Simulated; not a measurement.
# Is Pt-Ti-Ti-Pt stack of (100) layers a stable metal?, part 2 of 3

Question: is the lattice of Pt-Ti-Ti-Pt stack of (100) layers stable, and if so, what are its coupling constant and resistivity?

DFT PBEsol, scalar-relativistic, plane waves, PAW; PAW set soft_1.

So far: Starting point; Rough relaxation; Relaxing cell and atoms.

**4. Tight relaxation**

Residual forces and stress shift phonon frequencies, so the cell is relaxed again, with tight thresholds and the mesh and smearing of this input.

File input.yaml:

```yaml
crystal:
  lattice:
    - [2.9233393817, 0.0, 0.0]
    - [0.0, 2.9233393817, 0.0]
    - [0.0, 0.0, 36.1997735946]
  atoms:
    - { symbol: Pt, position: [0.0, 0.0, 0.1671266833] }
    - { symbol: Ti, position: [0.5, 0.5, 0.2099682383] }
    - { symbol: Ti, position: [0.0, 0.0, 0.2651698162] }
    - { symbol: Pt, position: [0.5, 0.5, 0.3080113712] }
  periodic: [true, true, false]
kpoints:
  mp_grid: { grid: [10, 10, 1] }
hamiltonian:
  xc: pbesol
  pseudopotentials: { kind: paw, paw: { folder: soft_1 }, xc_functional: pbe }
scf:
  occupations: { method: methfessel_paxton, width: 0.2 }
output:
  forces: true
  stress: true
  eigenvalues: true
relax:
  adjacent_minimum: "off"
  f_tol: 0.001
  max_steps: 60
  cell: { stress_2d_tol: 0.002 }
```

Started as:

```console
> dft run input.yaml --threads 4 --pin off --max-ram 12288MiB --backend cpu --events-out ev --progress --plain --runs-dir out
```

Numbers of over 12 decimals in the logs are rounded to 6 here.

What it wrote:

```text
[the first part of the log is left out]
  E_aug_tail   = 0.002071  (compensation charges beyond the density's cutoff)
  E_ewald      = 119356.042498
  E_core_change = 0.852832  (= ΣΔE_core)
  E_smearing   = 0.001670  (= −TS)
  E_closure    = 0.000000  (closes the sum)
  Σ components = -29719.467750   (vs F -29719.467750, Δ=0.00e0)
--- Forces (eV/Å), atoms counted from 1 ---
  atom   1  Pt     0.00000000     0.00000000     0.00001630
  atom   2  Ti     0.00000000    -0.00000000     0.00001053
[...]
-0.000000      -0.000597      -0.000000
        0.000000       0.000000       0.000000
  P = ½ c Tr σ = -0.0006 N/m
--- Band table (eV; the first three rows and the last of 21) ---
[...]
--- Relaxed structure (3 steps of the walk, 2 accepted, 1 SCFs on fresh bases) ---
[...]
cell:  # Å, volume = 309.3250 Å³
    - [2.923174, 0, 0.0]
    - [0, 2.923174, 0.0]
    - [0.0, 0.0, 36.1997735946]
  atoms:
    - { symbol: Pt, position: [0, 0.0, 0.167150] }
    - { symbol: Ti, position: [0.5, 0.5, 0.209990] }
    - { symbol: Ti, position: [0, 0.0, 0.265148] }
    - { symbol: Pt, position: [0.5, 0.5, 0.307988] }
```

The job ended after 30 s (4 threads of Arm Neoverse V1, shared host; peak memory 0.75 GiB; 1.9 min of CPU time).

Little changed from the start: no atom moved by 0.005 Å and no cell edge by 0.1 %.

**5. Lattice stability: q 2×2×1, k 6×6×1**

Couplings are defined for a stable lattice alone, so phonons come first.

input.yaml, the sections that differ from step 4:

```yaml
crystal:
  lattice:
    - [2.9231735769, 0.0, 0.0]
    - [0.0, 2.9231735769, 0.0]
    - [0.0, 0.0, 36.1997735946]
  atoms:
    - { symbol: Pt, position: [0.0, 0.0, 0.1671498524] }
    - { symbol: Ti, position: [0.5, 0.5, 0.2099897873] }
    - { symbol: Ti, position: [0.0, 0.0, 0.2651482672] }
    - { symbol: Pt, position: [0.5, 0.5, 0.3079882021] }
  periodic: [true, true, false]
kpoints:
  mp_grid: { grid: [6, 6, 1] }
output:
  eigenvalues: true
phonons:
  method: dfpt
  qmesh: [2, 2, 1]
  temperatures: { t_max: 1000, t_step: 50 }
  qpath:
    path: [[0.0, 0.0, 0.0], [0.0, 0.5, 0.0], [0.5, 0.5, 0.0], [0.0, 0.0, 0.0]]
    npoints: 10
# hamiltonian, scf: as in step 4
# relax: removed
```

What it wrote:

```text
Warning: crystal.symmetry: narrowed to the stabiliser of the run's FFT grids — unitary ops 16 → 8. A phonons.method: dfpt run fills in the rows of the dynamical matrix that it does not solve by its symmetry operations, which is exact only for operations that map its FFT grids onto themselves: filled in by any other, the frequencies could depend on the order in which like atoms are typed, or, by more than the grids' own error, on where the crystal sits among the grids' points. Excluded: 8 operations. The run can therefore solve more perturbations, solve them on more k-points, or both, and cost more. [rest of the remark cut]
[...]
Crystal: 4 atoms, lattice volume = 309.325 Å³
Basis set: ecut = 420 eV, 5949 PW (Γ), exchange–correlation on 40×40×486 points (8 copies of the dense FFT grid, shifted against one another)
Bands: 36, of which v1, the nominal top of the filled ones, is band 30 counted from 1 (29 counted from 0)
Symmetry: 16 space group operations
k-points: 10 of 36 (irreducible under 8 space group operations)
[...]
SCF iter   1: F=—  HF=-29726.229780 eV  |F-HF|=—  |Δ(HF+E_count)|=         —  Δρ=8.39e-2  dr2=1.11e2  ethr=3.10e-3  ⟨swp⟩=18.6  Hψ=5790  notcnv=0
automatic band count: the SCF goes on with 42 bands, as 36 were too few: they end inside the smearing window of the response
[...]
SCF iter   2: F=—  HF=-29722.893844 eV  |F-HF|=—  |Δ(HF+E_count)|=    3.34e0  S|Δr|=    0.00e0  Δρ=5.61e-2  dr2=1.42e1  ethr=3.10e-3  ⟨swp⟩=4.9  Hψ=1323  notcnv=0  defer=31
[...]
SCF iter  14: F=-29719.442748 eV  HF=-29719.442748 eV  |F-HF|=6.18e-11  |Δ(HF+E_count)|=  6.00e-10  S|Δr|=    0.00e0  Δρ=2.98e-8  dr2=2.55e-12  ethr=1.00e-12  ⟨swp⟩=24.5  Hψ=3550  notcnv=0
SCF 1 converged in 14 iterations: F = -29719.442748 eV  dr2 = 2.55e-12
[...]
phonons: the bands overlap, so this run is a metal and interpolates without the dipole-dipole term. If the crystal is really an insulator or semiconductor, its LO-TO splitting is missing
NSCF: frozen V_eff on 10 k-points
WARN: eigensolver did not converge (k=0): 1 band(s) unlocked after 2 eigensolves, warm-restarted (20 sweeps on the last) at ethr=2.94e-12 eV (storage-precision floor; scheduled 1.00e-12 eV) (lowest unlocked band 41, counted from 0; max residual 2.18e-4 eV among the unlocked bands, 2.18e-4 eV over every band; other slots of this pass that fall short are told together in one closing line; warning suppressed until the next SCF loop or pass starts)
WARN: eigensolver did not converge in 5 slots of this pass, the one above among them; of largest residual over every band (k=0): 1 band(s) unlocked (lowest unlocked band 41, counted from 0; max residual 2.18e-4 eV among the unlocked bands, 2.18e-4 eV over every band); of lowest unlocked band (k=0): band 41
[...]
DFPT response loops at q = (0, 0, 0) (fractional): preconditioner auto → none (partly filled bands, converged f_vac=0.750); β = 0.50; Broyden in place of MSR1
[...]
SCF converged after 14 iterations
Stability not checked: this state was not tested for a lower state beside it, because cold or Methfessel-Paxton smearing, or corrected tetrahedra, fill the levels in a way that the test cannot read (fill_not_monotonic; see scf.lower_state_search)
Free energy (F): -29719.442748 eV
[...]
Internal energy: -29719.448053 eV  (E = F + TS)
E sigma→0 (E₀):  -29719.444075 eV
Entropy (-TS):   0.005304 eV (1.326 meV/atom)
Fermi energy:    -5.002811 eV
[...]
--- Band table (eV; the first three rows and the last of 10) ---
  k-point 0: bands = [... 26 lower, -6.5816, -6.5609, -6.3093, -5.8178, -5.6590, -4.4719, -3.5545, -3.5545, ... 8 higher]
  k-point 1: bands = [... 26 lower, -7.0280, -6.9796, -5.7596, -5.6812, -5.2029, -4.1413, -3.7905, -3.7117, ... 8 higher]
  k-point 2: bands = [... 26 lower, -7.4652, -7.3940, -5.5247, -5.3996, -4.6370, -4.1030, -3.8062, -3.5695, ... 8 higher]
  k-point 9: bands = [... 26 lower, -5.2168, -5.2168, -5.1741, -5.1741, -3.6989, -3.6989, -2.1543, -2.1543, ... 8 higher]
  ° read free of the cell's end (the report's vacuum.weakly_bound_levels)
--- Phonons (Γ-DFPT): 8 representative perturbations + reference (Σ response iterations 54) ---
  ASR residual: 2.633e-5 → 0.000e0 eV/Å²; symmetrization residual: 1.756e-5 eV/Å²
  The last average, over the group as it would stand without the narrowing to the FFT grids, took up to 8.898e-6 eV/Å² of the zone centre's force constants
  ASR residual per site (eV/Å²): 2.35e-6 2.30e-5 2.63e-5 5.91e-6
  Γ frequencies (cm⁻¹): 0.00 0.00 0.00 60.59 60.59 75.66 169.79 169.79 202.30 253.58 253.58 299.34
--- Phonons (arbitrary-q DFPT): 3 irreducible q on the 2×2×1 mesh ---
  q = [0.0000, 0.0000, 0.0000] (star 1, of the zone-centre solve; hermiticity 3.40e-6, symmetrization 1.56e-12, taken by the last average 8.61e-7): -0.00 0.00 0.00 60.59 60.59 75.66 169.79 169.79 202.30 253.58 253.58 299.34
  q = [0.0000, -0.5000, 0.0000] (star 2, 12 solved perturbations on 16 of 36 k-point pairs; hermiticity 9.76e-7, symmetrization 1.83e-8, taken by the last average 4.70e-7): 53.11 53.11 59.66 59.66 96.32 96.32 204.08 204.08 218.38 218.38 343.80 343.80
  q = [-0.5000, -0.5000, 0.0000] (star 1, 8 solved perturbations in 104 linear systems a pass and spin channel, the states on 16 of 36 k-point pairs; hermiticity 1.38e-6, symmetrization 9.91e-9, taken by the last average 4.79e-7): 102.04 102.04 110.55 110.55 115.70 115.70 203.82 203.82 301.20 301.20 351.03 351.03
  sum rule: each row above includes the acoustic sum rule's correction from the zone centre's row sums; it moved no ω² by more than (0.39 cm⁻¹)²
  mesh force constants: q→R imaginary residual 1.32e-17; ASR residual 2.633e-5 → 0.000e0 eV/Å²; symmetrization residual 5.329e-15 eV/Å²
  interpolated dispersion: 31 rows × 12 modes
  density of states and harmonic sums: on the 22×22×1 q-mesh, interpolated from the force constants of a 2×2×1 supercell (no non-analytic term)
  largest difference from the sums on the solved wave vectors: F 1.62e-1 eV, S 2.22e-4 and C_V 5.98e-5 eV/K
  zero-point energy: 0.123656 eV/cell   skipped modes (ω ≤ 0): 8, of them read as no rigid motion or as one in doubt: 5 (4.959e-2 modes/cell left out, lowest -9.92 cm⁻¹)   left out of the sums: 4.65e-3 of the cell's modes: C_V's classical limit lies that fraction below 3 k_B per atom; for a crystal, a wire or a layer, F and S can be off by more, and a phonons.interpolated_qmesh denser along its periods is the remedy for the sampling
```

It took 4.4 min on 4 threads; peak memory 1.2 GiB; 17 min of CPU time.

This step gave:

| Quantity | Value |
| --- | --- |
| zero point energy | 0.1237 eV/cell |
| share of imaginary modes in the plain interpolation between solved wavevectors | 0.0055 |
| highest frequency, solved or plainly interpolated | 351.0 cm⁻¹ |

Solved on the 2×2×1 mesh alone; all other wavevectors are interpolated. The phonon branches at the labelled points (cm⁻¹):

| point | branch 1 | branch 2 | branch 3 | branch 4 | branch 9 | branch 10 | branch 11 | branch 12 |
| --- | --- | --- | --- | --- | --- | --- | --- | --- |
| Γ | 0 | 0 | 0 | 61 | 202 | 254 | 254 | 299 |
| halfway | 36 | 46 | 48 | 60 | 238 | 245 | 287 | 310 |
| X | 53 | 53 | 60 | 60 | 218 | 218 | 344 | 344 |
| halfway | 76 | 76 | 95 | 95 | 274 | 274 | 340 | 340 |
| M | 102 | 102 | 110 | 110 | 301 | 301 | 351 | 351 |
| halfway | 47 | 65 | 85 | 87 | 247 | 290 | 292 | 310 |
| Γ | 0 | 0 | 0 | 61 | 202 | 254 | 254 | 299 |

Lowest modes at the softest wavevector of the mesh. The modes at q = (0.000, 0.500, 0.000) (shares of kinetic energy by element, %):

| mode | frequency (cm⁻¹) | Pt % | Ti % |
| --- | --- | --- | --- |
| 1 | 53.1 | 83 | 17 |
| 2 | 53.1 | 83 | 17 |
| 3 | 59.7 | 100 | 0 |
| 4 | 59.7 | 100 | 0 |
| 5 | 96.3 | 90 | 10 |
| 6 | 96.3 | 90 | 10 |

Displacements in mode 2 (53.1 cm⁻¹), the largest set to 1, in the home cell (x, y, z of the real part, then of the imaginary part):
```
Pt1  0.00  0.09  1.00  0.00 -0.01  0.00
Ti2  0.00  0.51  0.15  0.00  0.00 -0.02
Ti3  0.00 -0.08 -0.94  0.00  0.01  0.00
Pt4  0.00 -0.58 -0.16  0.00  0.00  0.02
```

Displacements in mode 3 (59.7 cm⁻¹), the largest set to 1, in the home cell:
```
Pt1 0.00 0.00 0.00
Ti2 0.02 0.00 0.00
Ti3 0.00 0.00 0.00
Pt4 1.00 0.00 0.00
```

The modes has structure finer than the step of the table below, so its rows give means over 20 cm⁻¹, whole bins alone (the curve runs from -19.4 to 371 cm⁻¹). Peaks (cm⁻¹: height): Pt 81.3: 0.0952, 103.4: 0.0996; Ti 44.5: 0.00886, 186.9: 0.0459, 236.0: 0.0364, 287.6: 0.0438, 297.4: 0.0444, 341.6: 0.0635.

Phonopy on the run's constants, 19x19x1 mesh, Gaussian sigma 2.8 cm⁻¹. Modes against wavenumber; means over each step; values in 1/cm⁻¹/cell:

| wavenumber (cm⁻¹) | Pt | Ti |
| --- | --- | --- |
| 0 | 0.00268 | 6.7e-4 |
| 20 | 0.00592 | 0.00145 |
| 40 | 0.0303 | 0.00534 |
| 60 | 0.0641 | 0.00585 |
| 80 | 0.0826 | 0.00495 |
| 100 | 0.0809 | 0.00334 |
| 120 | 0.0108 | 2.9e-4 |
| 140 | 0 | 0 |
| 160 | 1.2e-4 | 5.5e-4 |
| 180 | 0.00698 | 0.0306 |
| 200 | 0.00566 | 0.0376 |
| 220 | 0.00335 | 0.0299 |
| 240 | 0.00239 | 0.0298 |
| 260 | 6.8e-4 | 0.0240 |
| 280 | 9.6e-4 | 0.0310 |
| 300 | 8.3e-4 | 0.0310 |
| 320 | 3.8e-4 | 0.0204 |
| 340 | 6.8e-4 | 0.0415 |
| 360 | 2.3e-5 | 0.00165 |

No LO-TO term; unit eigenvectors of the mass-weighted matrix. The modes at Γ (shares of kinetic energy by element, %):

| mode | frequency (cm⁻¹) | symmetry | Pt % | Ti % |
| --- | --- | --- | --- | --- |
| 1 | 0.0 | unnamed | 80 | 20 |
| 2 | 0.0 | unnamed | 80 | 20 |
| 3 | 0.0 | unnamed | 80 | 20 |
| 4 | 60.6 | Eg | 97 | 3 |
| 5 | 60.6 | Eg | 97 | 3 |
| 6 | 75.7 | A1g | 94 | 6 |
| 7 | 169.8 | Eu | 20 | 80 |
| 8 | 169.8 | Eu | 20 | 80 |
| 9 | 202.3 | A2u | 20 | 80 |
| 10 | 253.6 | Eg | 3 | 97 |
| 11 | 253.6 | Eg | 3 | 97 |
| 12 | 299.3 | A1g | 6 | 94 |

Displacements in mode 4 (60.6 cm⁻¹), the largest set to 1:
```
Pt1 -0.81 -1.00  0.00
Ti2 -0.29 -0.36  0.00
Ti3  0.29  0.36  0.00
Pt4  0.81  1.00  0.00
```

Displacements in mode 11 (253.6 cm⁻¹), the largest set to 1:
```
Pt1  0.00 -0.09  0.00
Ti2  0.02  1.00  0.00
Ti3 -0.02 -1.00  0.00
Pt4  0.00  0.09  0.00
```

Among the solved wavevectors the lowest mode, translations apart, is 53.1 cm⁻¹, so these are real on this k mesh.

**6. Coupling and resistivity: q 2×2×1, k 6×6×1, scattering 8×8×1**

A first run on coarse meshes.

Changes to input.yaml since step 5:

```diff
@@ -27 +27,6 @@
     npoints: 10
+  electrical_resistivity:
+    mesh: [8, 8, 1]
+    temperatures: [20.0, 50.0, 77.0, 100.0, 150.0, 200.0, 300.0, 400.0, 600.0, 800.0]
+  superconductivity: { mesh: [8, 8, 1], eliashberg_equations: false }
+  electron_occupations: "off"
```

What it wrote:

```text
[the first part of the log is left out]
  E_xc         = -692.757384
  E_vxc        = -831.931222  (∫ρ·V_xc dr)
  E_paw        = -20728.096519  (= ΣΔE_a)
  E_vpaw       = -991.645297  (= ΣTr[D̂ρ^β])
  E_aug_tail   = 0.002072  (compensation charges beyond the density's cutoff)
  E_ewald      = 119356.042492
  E_core_change = 0.852832  (= ΣΔE_core)
  E_smearing   = 0.005304  (= −TS)
  E_closure    = -0.000000  (closes the sum)
  Σ components = -29719.442748   (vs F -29719.442748, Δ=0.00e0)
--- Band table (eV; the first three rows and the last of 10) ---
  k-point 0: bands = ["-103.4608", "-103.4608", "-61.5761", "-61.4826", "-57.5422", "-57.5421", "-57.5365", "-57.5365", "-57.5365", "-57.5365", "-38.0855", "-37.7852", "-37.7852", "-37.7572", "-37.6481", "-37.6481", "-12.3804", "-11.7985", "-10.3000", "-10.2246", "-9.9861", "-9.5497", "-7.3159", "-7.3159", "-7.3126", "-7.3126", "-6.5816", "-6.5609", "-6.3093", "-5.8178", "-5.6590", "-4.4719", "-3.5545", "-3.5545", "-3.0064", "-2.3299", "-2.0450", "-2.0208", "-2.0208", "-1.7379 (-1.7379°)", "-1.1756", "0.0377"]
  k-point 1: bands = ["-103.4595", "-103.4595", "-61.5597", "-61.4786", "-57.5706", "-57.5706", "-57.5412", "-57.5410", "-57.5335", "-57.5335", "-38.0697", "-37.9109", "-37.7687", "-37.7311", "-37.7230", "-37.6498", "-11.7800", "-11.2866", "-10.0802", "-9.9187", "-9.4751", "-9.2446", "-7.8829", "-7.8635", "-7.3730", "-7.3287", "-7.0280", "-6.9796", "-5.7596", "-5.6812", "-5.2029", "-4.1413", "-3.7905", "-3.7117", "-3.3511", "-2.6723", "-2.2673", "-1.9305", "-1.7043", "-1.4905 (-1.4905°)", "-0.1472", "0.5417"]
  k-point 2: bands = ["-103.4570", "-103.4570", "-61.5222", "-61.4752", "-57.6377", "-57.6376", "-57.5397", "-57.5395", "-57.5275", "-57.5275", "-38.0916", "-38.0848", "-37.8303", "-37.7392", "-37.7289", "-37.6601", "-10.6637", "-10.6185", "-9.8986", "-9.3165", "-8.3937", "-8.3041", "-7.7923", "-7.7886", "-7.7506", "-7.6977", "-7.4652", "-7.3940", "-5.5247", "-5.3996", "-4.6370", "-4.1030", "-3.8062", "-3.5695", "-3.2895", "-2.9767", "-1.9141", "-1.8948", "-1.5935", "-0.6895", "0.6416", "0.6502"]
  k-point 9: bands = ["-103.4507", "-103.4507", "-61.4430", "-61.4430", "-57.6652", "-57.6652", "-57.6652", "-57.6652", "-57.5250", "-57.5250", "-38.1399", "-38.1399", "-37.9170", "-37.9170", "-37.8468", "-37.8468", "-10.1032", "-10.1032", "-9.1046", "-9.1046", "-9.0740", "-9.0740", "-8.8826", "-8.8826", "-5.7641", "-5.7641", "-5.2168", "-5.2168", "-5.1741", "-5.1741", "-3.6989", "-3.6989", "-2.1543", "-2.1543", "-2.0496", "-2.0496", "-1.3562", "-1.3562", "1.4022", "1.4022", "1.4866", "1.4866"]
  ° read free of the cell's end (the report's vacuum.weakly_bound_levels)
--- Phonons (Γ-DFPT): 8 representative perturbations + reference (Σ response iterations 42) ---
  ASR residual: 4.443e-5 → 0.000e0 eV/Å²; symmetrization residual: 1.948e-7 eV/Å²
  The last average, over the group as it would stand without the narrowing to the FFT grids, took up to 1.758e-7 eV/Å² of the zone centre's force constants
  ASR residual per site (eV/Å²): 4.44e-5 2.60e-5 2.59e-5 4.43e-5
  Γ frequencies (cm⁻¹): 0.00 0.00 0.00 60.59 60.59 75.66 169.79 169.79 202.30 253.58 253.58 299.34
--- Phonons (arbitrary-q DFPT): 3 irreducible q on the 2×2×1 mesh ---
  q = [0.0000, 0.0000, 0.0000] (star 1, of the zone-centre solve; hermiticity 3.77e-8, symmetrization 1.56e-12, taken by the last average 1.70e-8): -0.00 0.00 0.00 60.59 60.59 75.66 169.79 169.79 202.30 253.58 253.58 299.34
  q = [0.0000, -0.5000, 0.0000] (star 2, 12 solved perturbations on 16 of 36 k-point pairs; hermiticity 2.21e-8, symmetrization 4.18e-9, taken by the last average 8.28e-9): 53.11 53.11 59.66 59.66 96.32 96.32 204.08 204.08 218.38 218.38 343.80 343.80
  q = [-0.5000, -0.5000, 0.0000] (star 1, 8 solved perturbations in 104 linear systems a pass and spin channel, the states on 16 of 36 k-point pairs; hermiticity 9.88e-9, symmetrization 5.84e-10, taken by the last average 1.03e-8): 102.04 102.04 110.55 110.55 115.70 115.70 203.82 203.82 301.20 301.20 351.02 351.02
  sum rule: each row above includes the acoustic sum rule's correction from the zone centre's row sums; it moved no ω² by more than (0.38 cm⁻¹)²
  mesh force constants: q→R imaginary residual 1.32e-17; ASR residual 4.443e-5 → 0.000e0 eV/Å²; symmetrization residual 3.553e-15 eV/Å²
  interpolated dispersion: 31 rows × 12 modes
  density of states and harmonic sums: on the 22×22×1 q-mesh, interpolated from the force constants of a 2×2×1 supercell (no non-analytic term)
  largest difference from the sums on the solved wave vectors: F 1.62e-1 eV, S 2.22e-4 and C_V 5.98e-5 eV/K
  zero-point energy: 0.123656 eV/cell   skipped modes (ω ≤ 0): 8, of them read as no rigid motion or as one in doubt: 5 (4.959e-2 modes/cell left out, lowest -9.92 cm⁻¹)   left out of the sums: 4.65e-3 of the cell's modes: C_V's classical limit lies that fraction below 3 k_B per atom; for a crystal, a wire or a layer, F and S can be off by more, and a phonons.interpolated_qmesh denser along its periods is the remedy for the sampling
Error: electrical resistivity: the mode of lowest frequency at the wavevector [0.0000, 0.1250, 0.0000] is imaginary, -5.64 cm⁻¹ (written negative): every mode at the wavevectors of the force constants' own supercell is real, and this one is interpolated between them; take force constants of more repeats (phonons.supercell, under dfpt phonons.qmesh), or, with a block electrical_resistivity or superconductivity, name a file of force constants under which the crystal is stable (phonons.electron_phonon_force_constants)
The harmonic force constants that this run solved are whole in <dir>
```

It took 3.6 min on 4 threads; peak memory 1.2 GiB.

The run ended with an error.

The program's message: “electrical resistivity: the mode of lowest frequency at the wavevector [0.0000, 0.1250, 0.0000] is imaginary, -5.64 cm⁻¹ (written negative): every mode at the wavevectors of the force constants' own s …”

The run stops because a mode is imaginary on the scattering mesh, where no scattering rate is defined; denser k meshes, other smearings and, between solved wavevectors, finer q meshes show whether the instability is real.

[end of part 2 of 3]

[Logs are printed without paths, hosts, clocks, repeated set-up lines and the standing remarks that a program may print on its own settings, such as how far it seeks lower states.]

[Hosts, paths, dates, database ids (printed as entryN), source tags and the programs' standing remarks are cut or masked in the printed files.]
